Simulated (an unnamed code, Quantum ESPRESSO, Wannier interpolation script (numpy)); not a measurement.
# Berry curvature and Hall response of free-standing square Re monolayer, spacing 2.603 A, part 3 of 3

Wanted: a Wannier model of free-standing square Re monolayer, spacing 2.603 A with spin–orbit coupling, checked against the run, and its Hall response.

unnamed code; PBEsol, plane waves, spinors with spin–orbit coupling; Wannier interpolation.

So far. Step 5 (A second gauge): On the same mesh the Hall value goes from -0.00815 to 0.0771 e²/h, so this choice matters. The Nernst value goes from -0.25 to -0.68 nA/K. Step 6 (A variant): The subspace is picked from the outer window, which must hold at least as many states as functions at every k-point. Its top has to go up.

## Step 7: A changed input

Level of this step: PBEsol plane-wave DFT on spinors with spin-orbit coupling, norm-conserving fully relativistic potentials; Wannier functions (unnamed code).

This run tests a mistake that is easy to make.

input.yaml reads:

```yaml
crystal:
  lattice:
    - [2.603, 0.0, 0.0]
    - [0.0, 2.603, 0.0]
    - [0.0, 0.0, 14.0]
  atoms:
    - { symbol: Re, position: [0.0, 0.0, 0.5], spin: 1.0, spin_axis: [0.0, 0.0, 1.0] }
kpoints:
  mp_grid: { grid: [8, 8, 1] }
scf:
  occupations: { method: fermi_dirac, width: 0.05 }
  n_extra_bands: 13
  max_iter: 120
hamiltonian:
  xc: pbesol
  pseudopotentials: { kind: nc_fr }
magnetization:
  noncollinear: true
  spin_orbit: true
basis:
  ecutwfc: 780.0
checkpoint:
  read: ck
  post_process_only: true
output:
  wannier:
    kmesh: [5, 5, 1]
    projections:
      - { species: Re, l: s, shell: 6 }
      - { species: Re, l: p, shell: 6 }
      - { species: Re, l: d, shell: 5 }
    seedname: w
    disentanglement:
      window: [-7.62, 37.03]
      frozen_window: [-7.62, 36.03]
      conv_tol: 1.0e-07
      mix: 1.0
    minimise: true
    conv_tol: 1.0e-05
    max_iter: 1500
    write_tb: true
    ahc: { kmesh: [20, 20, 1], sigma_tolerance_s_per_cm: 50.0 }
```

The run is started by

```sh
> dft run input.yaml --threads 2 --pin off --max-ram 6144MiB --backend cpu --events-out ev --progress --plain --runs-dir out
```

Numbers of over 12 decimals in the logs are rounded to 6 here.

The program printed:

```text
Warning: basis.ecutwfc = 780 eV is below the records' recommended 979.609905 eV, and the density's cutoff is lower with it unless basis.ecutrho_ratio is high enough to keep the records' density cutoff: compare with a run at a higher cutoff
Re: the file doesn't list 6p, so it is added from the neutral free atom
scf.n_extra_bands = 13 over 15 filled bands (N_el = 15.0): the run solves 28 bands
Engine: dft, aarch64-unknown-linux-gnu
Pseudopotentials: kind: nc_fr
Pseudopotential: Re, nc_fr, valence charge 15, recommended cutoff 979.609905 eV (normal), Re.nc_fr.paw (PseudoDojo's, or run here from an input of PseudoDojo's: the run reads no file of this project's for it)
Functional definition: PBEsol
  exchange = pbesol_x
  correlation = pbesol_c
Crystal: 1 atoms, lattice volume = 94.859 Å³
Basis set: ecut = 780 eV, 4675 PW (Γ)
Bands: 28, of which v1, the nominal top of the filled ones, is band 15 counted from 1 (14 counted from 0)
Symmetry: 8 space group operations + 8 with time reversal
Magnetic group: BNS 123.345 (UNI 1005), of the structure as read, at distance tolerance 4.6e-5 Å
k-points: 15 of 64 (time reversal used)
Projection manifold: j_resolved (fully-relativistic pseudo-atomic orbitals)
Non-local potential: Re, projectors of the file, l = 0: 2, l = 1: 4, l = 2: 4, l = 3: 4
Initial density: read from a saved state, or passed on in memory by an earlier SCF of this step, an earlier step, the calling program or the single point that the run made first
Stability of the state it starts from, as read at its close in the noncollinear treatment: not read negative (Ritz values of 1 − χ₀K, real part plus size of imaginary part, from 0.32 to 0.44, by its mixing steps under the symmetry group of the SCF that read it)
Starting moments: Σ|m| = 1 μB on 1 of 1 site; this step starts from the density that it was given
Initial wavefunctions: pseudopotential atomic-orbital guess
Functional: x = pbesol(κ = 0.804, μ = 0.123457), c = pbesol(β = 0.046)
NSCF: frozen V_eff on 15 k-points
SCF 1: post-processed at a frozen density
NSCF: frozen V_eff on 9 k-points
the Wannier pass solved 9 of the 25 points of its mesh, and has the states at the others by symmetry: states obtained by the crystal's operations at points that were solved too leave a residual of 1.79e-13 eV (read by the count's bands and the next), within 1.11e-5 eV
NSCF: frozen V_eff on 9 k-points
the Wannier pass solved 9 of the 25 points of its mesh, and has the states at the others by symmetry: states obtained by the crystal's operations at points that were solved too leave a residual of 5.17e-13 eV (read by the count's bands and the next), within 1.11e-5 eV
NSCF: frozen V_eff on 9 k-points
the Wannier pass solved 9 of the 25 points of its mesh, and has the states at the others by symmetry: states obtained by the crystal's operations at points that were solved too leave a residual of 2.68e-13 eV (read by the count's bands and the next), within 1.11e-5 eV
NSCF: frozen V_eff on 9 k-points
the Wannier pass solved 9 of the 25 points of its mesh, and has the states at the others by symmetry: states obtained by the crystal's operations at points that were solved too leave a residual of 1.14e-12 eV (read by the count's bands and the next), within 1.11e-5 eV
post-processed at a frozen density (a non-self-consistent diagonalisation pass)
Frozen density: held to its close (this run's Kohn–Sham map moves it by 1.010 times the closing residual that it is held to, a close tighter than 2.5e-8 e/Å³ being held as that figure; up to 4 times is held)
Magnetization: |M| = 0.4120 μB,  M = (+0.0000, +0.0000, +0.4120) μB
Absolute magnetization: 0.4147 μB (∫|m|)
  site 0: m = (-0.0000, +0.0000, +0.2641) μB, |m| = 0.2641 μB  (R = 1.07 Å)
Free energy (F): -2362.428992 eV
Harris-Foulkes:  -2362.428992 eV  (|F-HF|=4.55e-13)
Internal energy: -2362.411862 eV  (E = F + TS)
E sigma→0 (E₀):  -2362.420427 eV
Entropy (-TS):   -0.017129 eV (-17.129 meV/atom)
Fermi energy:    -0.973001 eV
--- Per-component energies (eV) ---
  E_band       = -441.314462
  E_kinetic    = 644.930574
  E_local      = -6591.289502  (includes V_loc(G=0)·N_el)
  E_nonlocal   = 97.004660
  E_hartree    = 2873.756466
  E_xc         = -464.708242
  E_vxc        = -339.473016  (∫ρ·V_xc dr)
  E_ewald      = 1077.894182
  E_smearing   = -0.017129  (= −TS)
  E_closure    = -0.000000  (closes the sum)
  Σ components = -2362.428992   (vs F -2362.428992, Δ=0.00e0)
--- Band table (eV; the first three rows and the last of 15) ---
  k-point 0: bands = [... 11 lower, -5.0623, -2.8526, -2.3882, -0.1537, 0.0870, 0.9417, 1.2012, 1.3112, ... 9 higher]
  k-point 1: bands = [... 11 lower, -4.6025, -2.6538, -2.1944, -1.0297, -0.8017, 1.1669, 1.4167, 1.7328, ... 9 higher]
  k-point 2: bands = [... 11 lower, -3.0246, -2.5219, -2.3781, -1.8455, -1.4747, 1.0783, 1.1247, 1.5850, ... 9 higher]
  k-point 14: bands = [... 11 lower, -2.5982, -2.4610, -2.2126, 0.1660, 0.7219, 5.4930, 5.5763, 5.6188, ... 9 higher]
WARN: one of the run's output files is refused, and neither it nor the files that depend on it are written in full: <dir> frozen window holds 104 > num_wann = 18 bands at ik = 0 (ik counts from 0, the k-points of the .win, .mmn and .eig files from 1)
Error: <dir> frozen window holds 104 > num_wann = 18 bands at ik = 0 (ik counts from 0, the k-points of the .win, .mmn and .eig files from 1)
```

It took 83 s on 2 threads of Arm Neoverse V2, shared host; peak memory 0.82 GiB.

The run ended with an error.

The program's message: “Error: <dir> frozen window holds 104 > num_wann = 18 bands at ik = 0 (ik counts from 0, the k-points of the .win, .mmn and .eig files from 1)”

The fault put into the input: frozen window far too high.

Every frozen state needs a function of its own; a window this high holds far more states than there are functions. It has to end a few eV above the Fermi energy.

## Step 8: Outcome

```yaml
state: ferromagnetic
anomalous_hall_conductivity_at_200_k_sigma_xy: -0.005 e²/h
anomalous_nernst_conductivity_at_200_k: -0.29 nA/K, in doubt
spin_hall_conductivity_z_xy_spin_current_field_at_200_k: 0.493 (hbar/e) e²/h
wannier_functions: 18, miss along the path 30 meV r.m.s. near the Fermi energy
```

At 200 K the intrinsic Hall conductivity of the sheet is -0.005 e²/h (in doubt, see below). The spin Hall conductivity z:xy is 0.493 (hbar/e) e²/h. Within ±1.0 eV this spin Hall component is largest in size, about 1.5, with the Fermi energy shifted by 0.90 eV; away from zero shift the mesh wasn't checked. In doubt: the Hall value (on a common mesh another Wannier model of this state gives 0.0771 against -0.00815 for one component) and the Nernst value (on a common mesh another Wannier model of this state gives -0.68 against -0.253 for one component). A shift of the Fermi energy by ±0.1 eV moves the largest component between -0.044 and 0.288 e²/h, so doping, disorder or another functional can change it much. The curve is so steep there that the model's miss of 30 meV alone stands for about 0.047 e²/h. The curvature on the map reaches about 22 Å². In the results only the spin Hall component with the spin along the moments is given; where spin–orbit splittings are small, it also hangs on the damping of close pairs (0.02 eV here). Only the intrinsic part is computed; wherever there are carriers, scattering adds side-jump and skew parts of either sign. The typed magnetic state was kept; it was not shown to be the lowest, and a real sample may order otherwise. The atoms were not relaxed.

[Logs and program files are shortened in this print: banners, set-up blocks, solver, clock and traceback lines can be left out without a mark of their own.]

[Logs are printed without paths, hosts, clocks, repeated set-up lines and the standing remarks that a program may print on its own settings, such as how far it seeks lower states.]

[Hosts, paths, dates, database ids (printed as entryN), source tags and the programs' standing remarks are cut or masked in the printed files.]

[Where a cell is said to come from a database of computed structures, the database is the Materials Project.]

[Lattice constants of own cells that a recipe calls measured were typed without a cited source.]

[This study's Quantum ESPRESSO runs used version 7.5.]
